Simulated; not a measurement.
# Racah parameters and Slater integrals of the Mn d shell in a cubic RbMnBr₃ model cell: a blind test of the spherical-atom relations

Many-body models of a d shell are often given only two or three interaction parameters, and the rest of the Coulomb matrix is filled in as if the shell belonged to a free atom. In a perovskite the d orbitals mix with the halogen p states, and the surroundings screen them with cubic, not spherical, symmetry. How far can the atomic pattern be trusted for Mn in RbMnBr₃?

The system is a model cell in the ideal cubic perovskite structure, relaxed without spin polarisation, and not necessarily a known phase. Three elements of its screened interaction fix the atomic parameters. Four others are then predicted.

## The atomic pattern

Let $U_{m,m'}$ be the direct and $J_{m,m'}$ the exchange element between real d orbitals. If all five orbitals share one radial function and the interaction is spherically symmetric, expanding it in spherical harmonics leaves only the orders 0, 2 and 4. Parity removes the odd orders, and two d functions cannot couple to more than order 4. The three radial integrals $F^0$, $F^2$, $F^4$ are equivalent to Racah's parameters:

$$A=F^0-\frac{F^4}{9},\qquad B=\frac{F^2}{49}-\frac{5F^4}{441},\qquad C=\frac{35F^4}{441}.$$

The relations needed here are

$$J_{x^2-y^2,xy}=C,\qquad J_{xy,xz}=3B+C,\qquad J_{z^2,xy}=J_{z^2,x^2-y^2}=4B+C,$$

$$U_{m,m}=A+4B+3C,\qquad U_{m,m'}=U_{m,m}-2J_{m,m'}.$$

Not every such relation tests the spherical assumption. Cycling the cubic axes turns $xy$ into $xz$, and $z^2$ and $x^2-y^2$ into $y^2$ and $z^2-x^2$. The original $x^2-y^2$ contains these two with squared weights 3/4 and 1/4, and the cross term vanishes under the mirror that exchanges $x$ and $z$. Hence

$$J_{x^2-y^2,xz}=\tfrac34J_{z^2,xy}+\tfrac14J_{x^2-y^2,xy}=3B+C$$

by cubic symmetry alone. The real tests lie within the t₂g set, within the e_g set, and between their direct elements.

| quantity | symbol | value | unit | origin |
| --- | --- | --- | --- | --- |
| exchange element between x²−y² and xy | $J_{x^2-y^2,xy}$ | 0.283 | eV | computed [1] |
| exchange element between z² and xy | $J_{z^2,xy}$ | 0.491 | eV | computed [1] |
| direct element within one t₂g orbital | $U_{xy,xy}$ | 3.724 | eV | computed [1] |
| bare direct element within a t₂g orbital, a measure of its compactness | $V_{xy,xy}$ | 17.54 | eV | computed [1] |
| the same within an e_g orbital | $V_{z^2,z^2}$ | 15.81 | eV | computed [1] |

[1] Computed: unnamed code, constrained RPA on LDA, plane waves, PAW.

## From three elements to the whole shell

The first exchange element is $C$ itself, $C=0.283$ eV. The difference of the two gives

$$B=\frac{J_{z^2,xy}-J_{x^2-y^2,xy}}{4}=\frac{0.491-0.283}{4}=0.0520\ \text{eV},$$

and the direct element gives

$$A=U_{xy,xy}-4B-3C=3.724-4\times0.0520-3\times0.283=2.667\ \text{eV}.$$

The Slater integrals follow:

$$F^4=\frac{441\,C}{35}=\frac{441\times0.283}{35}=3.57\ \text{eV},$$

$$F^2=49B+7C=49\times0.0520+7\times0.283=4.53\ \text{eV},$$

$$F^0=A+\frac{F^4}{9}=2.667+\frac{3.57}{9}=3.06\ \text{eV}.$$

Their ratio is $F^4/F^2=3.57/4.53=0.788$, well above the rough 0.63 usual for free 3d ions. Screening that weakens the quadrupole term more than the shorter-ranged order-4 term would raise it, and would leave the spherical relations intact. A distortion of the orbitals by the bromine neighbours could raise it too, and would break them. The three inputs cannot separate these causes.

The spherical predictions for the remaining elements are

$$J_{xy,xz}=3B+C=3\times0.0520+0.283=0.439\ \text{eV},$$

$$J_{z^2,x^2-y^2}=4B+C=4\times0.0520+0.283=0.491\ \text{eV},$$

$$U'_{xy,xz}=U_{xy,xy}-2J_{xy,xz}=3.724-2\times0.439=2.846\ \text{eV},$$

$$U_{z^2,z^2}=A+4B+3C=2.667+4\times0.0520+3\times0.283=3.724\ \text{eV}.$$

The second and fourth repeat input values, because a spherical atom makes those elements equal. The Slater-averaged Hund coupling is

$$J_S=\frac{F^2+F^4}{14}=\frac{4.53+3.57}{14}=0.579\ \text{eV}.$$

It is not the Kanamori coupling of the t₂g shell, which is $J_{xy,xz}$.

## Correcting for two radial sizes

The bare direct elements already contradict the single radial function:

$$\frac{V_{z^2,z^2}}{V_{xy,xy}}=\frac{15.81}{17.54}=0.901.$$

The e_g orbitals point at the bromines and, in a d-only model, carry larger tails there. If a radial function is stretched uniformly, all its Coulomb integrals fall by the same factor. I take that factor as 0.90 for e_g relative to t₂g, and assume that screening preserves it. An element joining one orbital of each kind then falls by about $\sqrt{0.90}\approx0.95$.

Both exchange inputs are of this mixed kind. They therefore underestimate exchange within t₂g and overestimate it within e_g:

$$J_{xy,xz}\approx\frac{0.439}{0.95}\approx0.46\ \text{eV},\qquad J_{z^2,x^2-y^2}\approx0.491\times0.95\approx0.47\ \text{eV}.$$

The direct elements become

$$U'_{xy,xz}\approx3.724-2\times0.46\approx2.8\ \text{eV},\qquad U_{z^2,z^2}\approx3.724\times0.90\approx3.4\ \text{eV}.$$

The common factor cancels in $F^4/F^2$, so this correction does not explain the high ratio.

## Committed values

- **Exchange between t₂g orbitals: 0.46 ± 0.03 eV.** A bromine tail still repels the charge on Mn but adds little to exchange, so the bare direct elements may understate the correction. The error is more likely to lie upward.
- **Exchange between e_g orbitals: 0.47 ± 0.04 eV.** The same argument points downward here. The bar is wider because these orbitals are the more strongly hybridised.
- **Direct element between t₂g orbitals: 2.8 ± 0.1 eV.** An error in the exchange enters twice. In addition, cubic symmetry does not enforce $U'=U-2J$ within t₂g. Two different t₂g orbitals share fewer bromine neighbours than an orbital shares with itself, which should push $U'$ slightly down.
- **Direct element within an e_g orbital: 3.4 ± 0.3 eV.** Screening leaves only about a fifth of the bare t₂g element. If the surviving fraction differs by a tenth for e_g, the result moves by about 0.3 eV.

The expected answer is therefore that the shell follows the atomic pattern approximately: exchange to about 5%, with the e_g direct element about 10% below its t₂g counterpart. The bars refer to a constrained RPA calculation for this same cell and d-only model. They do not cover the step to a real Mn²⁺ bromide, where a high-spin moment would change the bond length and the hybridisation.

## Two sizes of d orbital

The table tests the uncorrected spherical values, not the committed ones.

| quantity | model | reference value | unit | model less reference |
| --- | --- | --- | --- | --- |
| exchange between t₂g orbitals | 0.439 | 0.474 (a) | eV | −0.035 (−7.4 %) |
| exchange between e_g orbitals | 0.491 | 0.471 (a) | eV | +0.020 (+4.2 %) |
| direct element between t₂g orbitals | 2.846 | 2.769 (a) | eV | +0.077 (+2.8 %) |
| direct element within an e_g orbital | 3.724 | 3.325 (a) | eV | +0.399 (+12.0 %) |

(a) Full calculation, as in [1].

All four committed values, 0.46, 0.47, 2.8 and 3.4 eV, lie within their bars. The bars for the e_g elements were wider than they needed to be. With the same bars, the uncorrected values would have failed for exchange within t₂g and for the direct element within e_g.

The success was only partly blind. The correction took the size difference from bare elements of the same kind of calculation, so what it tested was whether screening preserves that difference. It does: the screened direct elements stand in the ratio $3.325/3.724=0.893$, the bare ones in the ratio 0.901. The largest miss of the spherical model, 0.399 eV, is therefore almost entirely a matter of orbital size. The likely origin is the stronger mixing of the e_g orbitals with bromine.

Exchange follows less neatly. A single size factor of 0.95 should link the spherical and full values in both sets. The ratios are $0.439/0.474=0.926$ within t₂g and $0.471/0.491=0.959$ within e_g. My argument that bromine tails would enlarge the correction fits the first and fails for the second. The few percent left over are not an effect of screening alone: the bare elements of the same calculation also depart from a single size factor, so the shape of the orbitals plays a part.

The high $F^4/F^2$, by contrast, comes mainly from screening. The bare elements correspond to a ratio of roughly 0.6, close to that of free ions, and screening weakens the quadrupole term much more than the order-4 term.

## What survives of the atom

Within t₂g the atomic link between direct and exchange elements holds closely. The difference $3.724-2.769\approx0.96$ eV is twice an exchange of about 0.48 eV, against the calculated 0.474 eV. $U'$ does lie below the value the atomic link gives, the direction I expected from the bromine tails, but by less than 0.01 eV.

The Mn shell in this cell thus keeps much of the atomic pattern, but not with one radial function. A spherical parameter set fixed on t₂g makes the e_g repulsion 12% too strong. It also places exchange within e_g above that within t₂g by $B$, about 0.05 eV, whereas the full calculation finds the two nearly equal. A model that treats both sets of orbitals should give them separate direct elements.

This holds for non-magnetic Mn and a d-only model. Including the bromine p orbitals explicitly would make the d functions more compact and should bring the two sizes closer together.

Measured cost of this study's runs, whether or not they are used above (LDA, RbMnBr3, 5 atoms, cutoff 420 eV), all on 4 threads of Intel Xeon 6975P-C (Granite Rapids), shared host:

| run | k-mesh | screening k-mesh | wall time |
| --- | --- | --- | --- |
| cell relaxation | 4×4×4 | – | 2.9 s |
| SCF and constrained RPA | 6×6×6 | 4×4×4 | 70 s |
